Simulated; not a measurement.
# (AlN)3(SiC)1 [0001] superlattice, started as wurtzite: phonons and vibrational spectra

Task: relax (AlN)3(SiC)1 [0001] superlattice, started as wurtzite, then find its harmonic phonons.

Main program and level: unnamed code; DFT PBE, scalar-relativistic, plane waves, PAW.

The structure was built from a prototype and need not be the compound's stable phase.

## 1. The structure

The structure is trigonal, space group P3m1 (No. 156). The conventional cell has a = 3.102 Å, b = 3.102 Å, c = 9.995 Å, α = 90.00°, β = 90.00°, γ = 120.00°. Nearest to Al lie 1 N at 1.87 Å and 3 C at 1.90 Å. Nearest to Al lie 4 N at 1.87 to 1.90 Å. C has 1 Si at 1.87 Å and 3 Al at 1.90 Å nearest. Nearest to N lie 4 Al at 1.87 to 1.90 Å. Nearest to N lie 4 Al at 1.87 to 1.90 Å. Farther neighbours and most contacts between anions are not listed.

As a file:

```
Al C N Si
1.0
     3.10250    0.00000    0.00000
    -1.55125    2.68684    0.00000
     0.00000    0.00000    9.99500
Al C N Si
3 1 3 1
Direct
  0.33333 0.66667 0.00000
  0.66667 0.33333 0.25000
  0.33333 0.66667 0.50000
  0.66667 0.33333 0.93750
  0.33333 0.66667 0.18750
  0.66667 0.33333 0.43750
  0.33333 0.66667 0.68750
  0.66667 0.33333 0.75000
```

## 2. Rough relaxation

The start is far from rest, so a relaxation with loose tolerances brings it close first.

Contents of input.yaml:

```yaml
crystal:
  lattice:
    - [3.1025, 0.0, 0.0]
    - [-1.55125, 2.68684, 0.0]
    - [0.0, 0.0, 9.995]
  atoms:
    - { symbol: Al, position: [0.333333, 0.666667, 0.0] }
    - { symbol: Al, position: [0.666667, 0.333333, 0.25] }
    - { symbol: Al, position: [0.333333, 0.666667, 0.5] }
    - { symbol: C, position: [0.666667, 0.333333, 0.9375] }
    - { symbol: "N", position: [0.333333, 0.666667, 0.1875] }
    - { symbol: "N", position: [0.666667, 0.333333, 0.4375] }
    - { symbol: "N", position: [0.333333, 0.666667, 0.6875] }
    - { symbol: Si, position: [0.666667, 0.333333, 0.75] }
kpoints:
  mp_grid: { grid: [9, 9, 2] }
hamiltonian:
  xc: pbe
scf:
  occupations: { method: gaussian, width: 0.1 }
output:
  forces: true
  stress: true
  eigenvalues: true
relax:
  adjacent_minimum: "off"
  f_tol: 0.05
  max_steps: 80
  cell: { stress_tol: 0.5 }
```

Started as:

```sh
$ dft run input.yaml --threads 8 --pin off --max-ram 14336MiB --backend cpu --events-out ev --progress --plain --runs-dir out
```

Numbers of over 12 decimals in the logs are rounded to 6 here.

What it wrote:

```text
[...]
atoms:
    - { symbol: Al, position: [0.333333, 0.666667, -0.00146817] }
    - { symbol: Al, position: [0.666667, 0.333333, 0.244788] }
    - { symbol: Al, position: [0.333333, 0.666667, 0.490123] }
    - { symbol: C, position: [0.666667, 0.333333, 0.933972] }
    - { symbol: N, position: [0.333333, 0.666667, 0.194140] }
    - { symbol: N, position: [0.666667, 0.333333, 0.439869] }
    - { symbol: N, position: [0.333333, 0.666667, 0.686979] }
    - { symbol: Si, position: [0.666667, 0.333333, 0.761597] }
[key lines of the parts left out:]
SCF converged after 6 iterations
Free energy (F): -3657.911121 eV
Fermi energy:    9.611082 eV
P = ⅓ Tr σ = 0.2031 GPa (2.031 kbar)
```

It took 6 s on 8 threads of Arm Neoverse V2, shared host; peak memory 0.44 GiB.

Step by step:

```
step  energy less that of the first step (eV)  largest force component (eV/Å)  pressure (GPa)  volume (Å³)
   1                                   0.0000                          4.3690            6.91        83.32
   2                                  -0.4787                          2.6017            2.70        84.75
   3                                  -0.5066                          3.5200            2.31        85.71
   4                                  -0.6418                          0.2002            0.46        85.87
   5                                  -0.6441                          0.0944            0.11        85.98
   6                                  -0.6444                          0.0170            0.04        86.00
  7*                                  -0.6532                          0.0170            0.20        86.00
```

Relaxation steps marked * repeat the geometry before them on a plane-wave basis chosen anew for their cell, so energy and pressure can jump there.

The run keeps the 6 symmetry operations that it works with, so distortions that break them were not tested.

```
conventional cell, symmetrised  before   after  change
                         a (Å)   3.102   3.143  +1.3 %
                         b (Å)   3.102   3.143  +1.3 %
                         c (Å)   9.995  10.056  +0.6 %
              volume (Å³/atom)   10.41   10.75  +3.2 %
```

The atoms that moved most (Å, as changes of fractional coordinates times the final cell):

```
atom     dx     dy      dz  length
 Si8  0.000  0.000   0.117   0.117
 Al3  0.000  0.000  -0.099   0.099
  N5  0.000  0.000   0.067   0.067
 Al2  0.000  0.000  -0.052   0.052
  C4  0.000  0.000  -0.035   0.035
  N6  0.000  0.000   0.024   0.024
 Al1  0.000  0.000  -0.015   0.015
  N7  0.000  0.000  -0.005   0.005
```

A gap read on the k-mesh alone can miss the band edges.

This step gave:

* pressure: 0.2031 GPa
* volume per atom: 10.75 Å³
* gap on the k-mesh: 0.3586 eV
* direct gap on mesh: 0.3586 eV

In this step the volume went from 10.41 to 10.75 Å³/atom.

## 3. Relaxation

Harmonic phonons are second derivatives at a point where the forces vanish, and they are wanted at zero stress, so atoms and cell are relaxed first.

Contents of input.yaml:

```yaml
crystal:
  lattice:
    - [3.1425404491, 0.0, 0.0]
    - [-1.5712702245, 2.7215198613, 0.0]
    - [0.0, 0.0, 10.0560220036]
  atoms:
    - { symbol: Al, position: [0.3333333333, 0.6666666667, -0.0014681658] }
    - { symbol: Al, position: [0.6666666667, 0.3333333333, 0.2447877029] }
    - { symbol: Al, position: [0.3333333333, 0.6666666667, 0.4901233481] }
    - { symbol: C, position: [0.6666666667, 0.3333333333, 0.9339724202] }
    - { symbol: "N", position: [0.3333333333, 0.6666666667, 0.1941398114] }
    - { symbol: "N", position: [0.6666666667, 0.3333333333, 0.4398694773] }
    - { symbol: "N", position: [0.3333333333, 0.6666666667, 0.6869787562] }
    - { symbol: Si, position: [0.6666666667, 0.3333333333, 0.7615966497] }
kpoints:
  mp_grid: { grid: [12, 12, 4] }
hamiltonian:
  xc: pbe
scf:
  occupations: { method: gaussian, width: 0.02 }
output:
  forces: true
  stress: true
  eigenvalues: true
  write_density: true
  write_potential: true
  elf: true
  volumetric_format: npy
relax:
  adjacent_minimum: "off"
  f_tol: 0.005
  max_steps: 80
  cell: { stress_tol: 0.05 }
```

What it wrote:

```text
[...]
Crystal: 8 atoms, lattice volume = 86.004 Å³
Basis set: ecut = 420 eV, 1653 PW (Γ), exchange–correlation on 48×48×144 points (8 copies of the dense FFT grid, shifted against one another)
Bands: 24, of which v1, the nominal top of the filled ones, is band 16 counted from 1 (15 counted from 0)
Symmetry: 6 space group operations
[...]
k-points: 69 of 576 (time reversal used)
[...]
SCF iter   1: F=—  HF=-3657.963947 eV  |F-HF|=—  |Δ(HF+E_count)|=         —  Δρ=6.86e-3  dr2=2.38e-1  ethr=1.77e-3  ⟨swp⟩=6.7  Hψ=9498  notcnv=0  defer=2
[...]
SCF iter   7: F=-3657.911208 eV  HF=-3657.911208 eV  |F-HF|=1.79e-8  |Δ(HF+E_count)|=   5.52e-8  Δρ=8.89e-6  dr2=3.24e-8  ethr=3.13e-10  ⟨swp⟩=14.5  Hψ=12260  notcnv=0
SCF 1 converged in 7 iterations: F = -3657.911208 eV  dr2 = 3.24e-8
[...]
relax step   1: F+E_penalty+E_count = -3657.91120786 eV  Δ(F+E_penalty+E_count) = +0.000e0 eV  max|allowed force component| = 1.711e-2 eV/Å  Δτ_max = 0.0000 Å  P = +0.206 GPa  Ω = 86.004 Å³  (7 SCF iters, dr2 threshold 1.00e-7 eV, accepted)
Crystal: 8 atoms, lattice volume = 86.053 Å³
Basis set: ecut = 420 eV, 1665 PW (Γ), exchange–correlation on 48×48×144 points (8 copies of the dense FFT grid, shifted against one another)
[...]
SCF iter   6: F=-3657.911135 eV  HF=-3657.911135 eV  |F-HF|=3.64e-12  |Δ(HF+E_count)|=  1.00e-10  Δρ=1.42e-7  dr2=1.11e-11  ethr=1.70e-12  ⟨swp⟩=4.2  Hψ=7799  notcnv=0
SCF 2 converged in 6 iterations: F = -3657.911135 eV  dr2 = 1.11e-11
relax step   2: F+E_penalty+E_count = -3657.91113491 eV  Δ(F+E_penalty+E_count) = +7.296e-5 eV  max|allowed force component| = 6.344e-3 eV/Å  Δτ_max = 0.0008 Å  P = +0.100 GPa  Ω = 86.053 Å³  energy of the carried Pulay correction = -1.331e-4 eV  (6 SCF iters, dr2 threshold 1.12e-7 eV, accepted)
Crystal: 8 atoms, lattice volume = 86.098 Å³
[...]
SCF iter   6: F=-3657.911029 eV  HF=-3657.911029 eV  |F-HF|=1.82e-12  |Δ(HF+E_count)|=  1.36e-10  Δρ=1.50e-7  dr2=1.70e-11  ethr=1.79e-12  ⟨swp⟩=4.0  Hψ=7758  notcnv=0
SCF 3 converged in 6 iterations: F = -3657.911029 eV  dr2 = 1.70e-11
relax step   3: F+E_penalty+E_count = -3657.91102940 eV  Δ(F+E_penalty+E_count) = +1.055e-4 eV  max|allowed force component| = 5.633e-4 eV/Å  Δτ_max = 0.0003 Å  P = +0.002 GPa  Ω = 86.098 Å³  energy of the carried Pulay correction = -2.543e-4 eV  (6 SCF iters, accepted)
[...]
SCF iter   1: F=—  HF=-3657.911306 eV  |F-HF|=—  |Δ(HF+E_count)|=         —  Δρ=1.06e-5  dr2=3.78e-8  ethr=4.95e-7  ⟨swp⟩=3.0  Hψ=14210  notcnv=0
eigensolver tolerance schedule: the retry pair's looser diagonalisation over-reported the residual by 4193.58 of it (diagonalisation noise at 2.03 of the residual, at the tolerance the schedule requests for it); recorded, not acted on — ethr = c·dr2/N_el stays at c = 1.0e-1
[...]
SCF iter   2: F=—  HF=-3657.911308 eV  |F-HF|=—  |Δ(HF+E_count)|=   2.13e-6  Δρ=5.82e-6  dr2=2.51e-8  ethr=1.18e-10  ⟨swp⟩=3.2  Hψ=3522  notcnv=0
[...]
SCF iter   6: F=-3657.911308 eV  HF=-3657.911308 eV  |F-HF|=2.73e-12  |Δ(HF+E_count)|=  1.55e-11  Δρ=7.07e-8  dr2=5.46e-12  ethr=1.00e-12  ⟨swp⟩=4.1  Hψ=6628  notcnv=0
SCF 4 converged in 6 iterations: F = -3657.911308 eV  dr2 = 5.46e-12
relax step   4: F+E_penalty+E_count = -3657.91130768 eV  Δ(F+E_penalty+E_count) = -2.783e-4 eV  max|allowed force component| = 5.656e-4 eV/Å  Δτ_max = 0.0000 Å  P = +0.007 GPa  Ω = 86.098 Å³  stress off target by 1.17e-2 GPa  SCF on the basis re-selected at this cell (its energy is not comparable with the rows above)  (6 SCF iters)
[...]
SCF converged after 6 iterations
Free energy (F): -3657.911308 eV
[...]
Internal energy: -3657.911308 eV  (E = F + TS)
E sigma→0 (E₀):  -3657.911308 eV
Fermi energy:    9.577084 eV
[...]
--- Forces (eV/Å), atoms counted from 1 ---
  atom   1  Al    -0.00000000     0.00000000     0.00033008
  atom   2  Al     0.00000000     0.00000000    -0.00016841
  atom   3  Al    -0.00000000     0.00000000     0.00003074
  atom   4  C     -0.00000000    -0.00000000     0.00012145
  atom   5  N      0.00000000     0.00000000     0.00002154
  atom   6  N     -0.00000000     0.00000000     0.00039607
  atom   7  N     -0.00000000     0.00000000    -0.00016318
  atom   8  Si     0.00000000    -0.00000000    -0.00056521
  max |Σ_I F_I| component: 3.08e-6 eV/Å
--- Stress (GPa, compression-positive) ---
        0.011739       0.000000       0.000000
        0.000000       0.011739      -0.000000
        0.000000      -0.000000      -0.002158
  P = ⅓ Tr σ = 0.0071 GPa (0.071 kbar)
--- Band table (eV; the first three rows and the last of 69) ---
  k-point 0: bands = [... 12 lower, 6.6889, 7.2998, 9.4002, 9.4002, 9.7516, 12.1407, 13.4836, 14.8204, ... 4 higher]
  k-point 1: bands = [... 12 lower, 6.6897, 6.9159, 9.4002, 9.4002, 9.9040, 12.1621, 13.3972, 14.8169, ... 4 higher]
  k-point 2: bands = [... 12 lower, 6.6906, 6.6906, 9.4002, 9.4002, 10.0397, 12.1869, 13.3093, 14.8134, ... 4 higher]
  k-point 68: bands = [... 12 lower, 5.4165, 5.5096, 6.1973, 6.3594, 11.9263, 13.1055, 14.3623, 14.7954, ... 4 higher]
--- Relaxed structure (3 steps of the walk, 3 accepted, 1 SCFs on fresh bases) ---
[...]
cell:  # Å, volume = 86.0983 Å³
    - [3.143549, -2.887689509261515e-11, 0]
    - [-1.571775, 2.722394, 0]
    - [0, 0, 10.060586]
  atoms:
    - { symbol: Al, position: [0.333333, 0.666667, -0.00151989] }
    - { symbol: Al, position: [0.666667, 0.333333, 0.244753] }
    - { symbol: Al, position: [0.333333, 0.666667, 0.490163] }
    - { symbol: C, position: [0.666667, 0.333333, 0.933999] }
    - { symbol: N, position: [0.333333, 0.666667, 0.194044] }
    - { symbol: N, position: [0.666667, 0.333333, 0.439832] }
    - { symbol: N, position: [0.333333, 0.666667, 0.687085] }
    - { symbol: Si, position: [0.666667, 0.333333, 0.761645] }
```

Wall time 7.5 s (8 threads); peak memory 0.51 GiB; 55 s of CPU time.

Little changed from the start: no atom moved by 0.005 Å and no cell edge by 0.1 %.

Numbers from this step:

* pressure: 0.007107 GPa
* gap on the k-mesh: 0.3513 eV
* volume per atom: 10.76 Å³
* direct gap on mesh: 0.3513 eV

ELF in the ac plane at fractional y = 0.333, with atoms of Al and C and N and Si within 0.2 Å of it. It is the smooth field of the valence electrons, not physical close to the nuclei.

Ten even steps from '0' (0.01) to '9' (0.86), each cell a mean:
```
9632589997546999
8532479984103799
6311357888767888
4210136899999987
3211134555555554
5444455432342245
7777777753212467
6777766654223456
4556543221111123
1233321100000001
2111112344444432
6311257888888887
8521479997546999
7421378996225899
5211246899989987
2100113579999864
2222222122332212
6666665200000014
8888887510000037
7777777531000246
5566654321001124
2233321111111111
2111123445555443
7411368998888898
```
Columns run along a (3.1 Å), rows up along c (10.1 Å). Atoms in or near the plane, at fractional coordinates: Al at (0.67, 0.24), C at (0.67, 0.93), N at (0.67, 0.44), Si at (0.67, 0.76).

Valence density in the ac plane at fractional y = 0.333, with atoms of Al and C and N and Si within 0.2 Å of it. It is the smooth field of the valence electrons, not physical close to the nuclei.

Values in e/Å³, 24 rows by 16 columns, each cell a mean:
```
0.4 0.3 0.2 0.2 0.2 0.4 0.5 0.8 1.2 1.5 1.6 1.6 1.5 1.3 0.9 0.6
0.4 0.3 0.2 0.2 0.2 0.3 0.6 0.9 1.4 1.8 1.8 1.8 1.8 1.5 1.0 0.6
0.3 0.2 0.1 0.1 0.2 0.3 0.4 0.6 1.0 1.3 1.5 1.6 1.4 1.1 0.7 0.5
0.2 0.1 0.1 0.1 0.1 0.2 0.3 0.4 0.6 0.8 1.0 1.0 0.9 0.7 0.5 0.3
0.2 0.2 0.1 0.1 0.2 0.2 0.3 0.3 0.4 0.4 0.4 0.4 0.4 0.4 0.4 0.3
0.3 0.3 0.3 0.3 0.3 0.3 0.3 0.3 0.3 0.2 0.1 0.1 0.1 0.2 0.3 0.3
0.4 0.4 0.4 0.4 0.4 0.4 0.4 0.4 0.3 0.3 0.2 0.2 0.2 0.3 0.4 0.4
0.4 0.4 0.5 0.5 0.4 0.4 0.3 0.3 0.3 0.2 0.2 0.2 0.2 0.3 0.3 0.3
0.2 0.2 0.3 0.3 0.3 0.2 0.2 0.2 0.1 0.1 0.1 0.1 0.1 0.1 0.1 0.2
0.1 0.1 0.2 0.2 0.1 0.1 0.1 0.1 0.1 0.1 0.1 0.1 0.1 0.1 0.1 0.1
0.1 0.1 0.1 0.1 0.1 0.1 0.1 0.2 0.2 0.2 0.2 0.3 0.2 0.2 0.2 0.2
0.2 0.2 0.1 0.1 0.2 0.2 0.3 0.5 0.7 0.9 1.1 1.1 1.0 0.7 0.5 0.4
0.4 0.2 0.2 0.2 0.2 0.3 0.5 0.9 1.7 2.6 3.1 3.1 2.8 1.9 1.1 0.6
0.4 0.2 0.2 0.2 0.2 0.3 0.6 1.0 1.9 3.0 3.5 3.6 3.3 2.3 1.3 0.7
0.2 0.1 0.1 0.1 0.1 0.2 0.3 0.6 1.0 1.6 2.0 2.1 1.7 1.2 0.7 0.4
0.1 0.1 0.1 0.1 0.1 0.1 0.2 0.3 0.4 0.5 0.6 0.7 0.6 0.4 0.3 0.2
0.1 0.1 0.1 0.1 0.1 0.1 0.2 0.2 0.2 0.2 0.2 0.2 0.2 0.2 0.2 0.2
0.3 0.3 0.3 0.3 0.3 0.3 0.2 0.2 0.1 0.1 0.1 0.1 0.1 0.1 0.2 0.2
0.4 0.4 0.5 0.5 0.5 0.4 0.4 0.3 0.2 0.1 0.1 0.1 0.1 0.1 0.2 0.3
0.4 0.4 0.5 0.5 0.5 0.4 0.3 0.3 0.2 0.1 0.1 0.1 0.1 0.2 0.2 0.3
0.2 0.3 0.3 0.3 0.3 0.2 0.2 0.2 0.1 0.1 0.1 0.1 0.1 0.1 0.2 0.2
0.1 0.1 0.2 0.2 0.2 0.1 0.1 0.1 0.1 0.1 0.1 0.1 0.1 0.1 0.1 0.1
0.1 0.1 0.1 0.1 0.1 0.1 0.2 0.2 0.2 0.2 0.2 0.2 0.2 0.2 0.2 0.2
0.3 0.2 0.2 0.1 0.2 0.2 0.3 0.4 0.5 0.6 0.7 0.7 0.7 0.6 0.4 0.3
```
Columns run along a (3.1 Å), rows up along c (10.1 Å). Atoms in or near the plane, at fractional coordinates: Al at (0.67, 0.24), C at (0.67, 0.93), N at (0.67, 0.44), Si at (0.67, 0.76).

Electrostatic potential energy in the ac plane at fractional y = 0.333, with atoms of Al and C and N and Si within 0.2 Å of it. With pseudopotentials it is smooth inside the atoms' cores, unlike the true potential.

Values in eV, 24 rows by 16 columns, each cell a mean:
```
  6   4   2   2   3   5   6   4  -8 -27 -40 -41 -33 -13   2   7
  9   9   8   8   8   9   8   2 -19 -46 -51 -51 -50 -28  -3   7
 11  11  11  11  11  11  10   7  -2 -16 -28 -30 -21  -6   5   9
  9  10  11  11  11  10   8   5   0  -6 -11 -12  -8  -2   4   7
  5   8   9  10   9   6   2  -8 -23 -36 -42 -43 -39 -28 -13  -1
  2   6   8   8   7   4  -3 -19 -38 -51 -51 -51 -51 -43 -25  -7
  4   7   7   7   7   5   1  -9 -25 -38 -45 -46 -41 -30 -14  -2
  7   8   8   7   7   7   6   3  -1  -7 -11 -11  -8  -3   2   5
  9   9   9   9   9   9   9   9   8   7   6   6   6   7   8   9
  9   9   8   8   8   9   9  10  10  10  10  10  10  10  10  10
  7   5   4   3   4   6   7   9  10  10  11  11  10  10   9   8
  4   1  -2  -2  -1   2   5   7   6   2  -3  -3   0   5   7   6
  4   1  -1  -1   0   3   5   2 -13 -32 -43 -44 -37 -19  -1   5
  7   6   5   4   5   6   7   1 -20 -43 -51 -51 -48 -28  -5   7
  9   9   9   9   9   9   9   8   1 -11 -20 -22 -15  -3   6   9
  9  10  10  10  10  10   9   7   5   2   0   0   2   4   7   8
  7   9  10  10   9   8   4  -2  -7  -8  -7  -7  -7  -7  -4   2
  4   8  10  10   9   6  -1  -8  -7  -1   3   4   1  -5  -9  -4
  5   8   9   9   8   6   0  -7  -7  -2   1   2  -1  -6  -8  -2
  8   9   9   9   9   8   6   1  -4  -7  -7  -7  -7  -5  -1   5
 10  11  11  11  11  10  10   8   6   5   3   3   4   6   8   9
 10   9   9   9   9  10  10  10  10  10  10  10  10  10  10  10
  7   5   4   4   5   6   8  10  11  11  11  11  11  11  10   9
  5   2  -1  -1   1   3   6   8   8   6   4   3   5   8   9   8
```
Columns run along a (3.1 Å; values clipped at the 3rd and 97th percentile), rows up along c (10.1 Å). Atoms in or near the plane, at fractional coordinates: Al at (0.67, 0.24), C at (0.67, 0.93), N at (0.67, 0.44), Si at (0.67, 0.76).

In this step the volume went from 10.75 to 10.76 Å³/atom.

## 4. Relaxing to small forces for the phonons

Phonons need a cell at rest on their own settings, so the relaxation is repeated with tight tolerances on forces and stress, using the mesh and the filling of the phonon run that follows.

Contents of input.yaml:

```yaml
crystal:
  lattice:
    - [3.1435493147, 0.0, 0.0]
    - [-1.5717746573, 2.7223935646, 0.0]
    - [0.0, 0.0, 10.0605863873]
  atoms:
    - { symbol: Al, position: [0.3333333333, 0.6666666667, -0.001519886] }
    - { symbol: Al, position: [0.6666666667, 0.3333333333, 0.2447530255] }
    - { symbol: Al, position: [0.3333333333, 0.6666666667, 0.49016266] }
    - { symbol: C, position: [0.6666666667, 0.3333333333, 0.9339985542] }
    - { symbol: "N", position: [0.3333333333, 0.6666666667, 0.1940436858] }
    - { symbol: "N", position: [0.6666666667, 0.3333333333, 0.43983168] }
    - { symbol: "N", position: [0.3333333333, 0.6666666667, 0.6870852649] }
    - { symbol: Si, position: [0.6666666667, 0.3333333333, 0.7616450157] }
kpoints:
  mp_grid: { grid: [12, 12, 4] }
hamiltonian:
  xc: pbe
scf:
  occupations: { method: fixed }
output:
  forces: true
  stress: true
  eigenvalues: true
relax:
  adjacent_minimum: "off"
  f_tol: 0.001
  max_steps: 60
  cell: { stress_tol: 0.01 }
```

What it wrote:

```text
[...]
Crystal: 8 atoms, lattice volume = 86.098 Å³
Basis set: ecut = 420 eV, 1665 PW (Γ), exchange–correlation on 48×48×144 points (8 copies of the dense FFT grid, shifted against one another)
Bands: 24, of which v1, the nominal top of the filled ones, is band 16 counted from 1 (15 counted from 0)
Symmetry: 6 space group operations
[...]
k-points: 69 of 576 (time reversal used)
[...]
atoms:
    - { symbol: Al, position: [0.333333, 0.666667, -0.00152079] }
    - { symbol: Al, position: [0.666667, 0.333333, 0.244752] }
    - { symbol: Al, position: [0.333333, 0.666667, 0.490160] }
    - { symbol: C, position: [0.666667, 0.333333, 0.934000] }
    - { symbol: N, position: [0.333333, 0.666667, 0.194047] }
    - { symbol: N, position: [0.666667, 0.333333, 0.439835] }
    - { symbol: N, position: [0.333333, 0.666667, 0.687086] }
    - { symbol: Si, position: [0.666667, 0.333333, 0.761642] }
[key lines of the parts left out:]
SCF converged after 10 iterations
Free energy (F): -3657.911311 eV
Fermi energy:    9.399845 eV
P = ⅓ Tr σ = 0.0034 GPa (0.034 kbar)
```

It took 6 s on 8 threads; peak memory 0.5 GiB.

Little changed from the start: no atom moved by 0.005 Å and no cell edge by 0.1 %.

This step gave:

```yaml
pressure: 0.003437 GPa
gap_on_the_k_mesh: 0.3512 eV
direct_gap_on_mesh: 0.3512 eV
```

The largest force component left is 0.38 meV/Å and the pressure is 0.003 GPa, within the tolerances set. The cell now holds 10.76 Å³/atom.

(Continued in part 2 of 2.)

[Logs are printed without paths, hosts, clocks, repeated set-up lines and the standing remarks that a program may print on its own settings, such as how far it seeks lower states.]

[Hosts, paths, dates, database ids (printed as entryN), source tags and the programs' standing remarks are cut or masked in the printed files.]
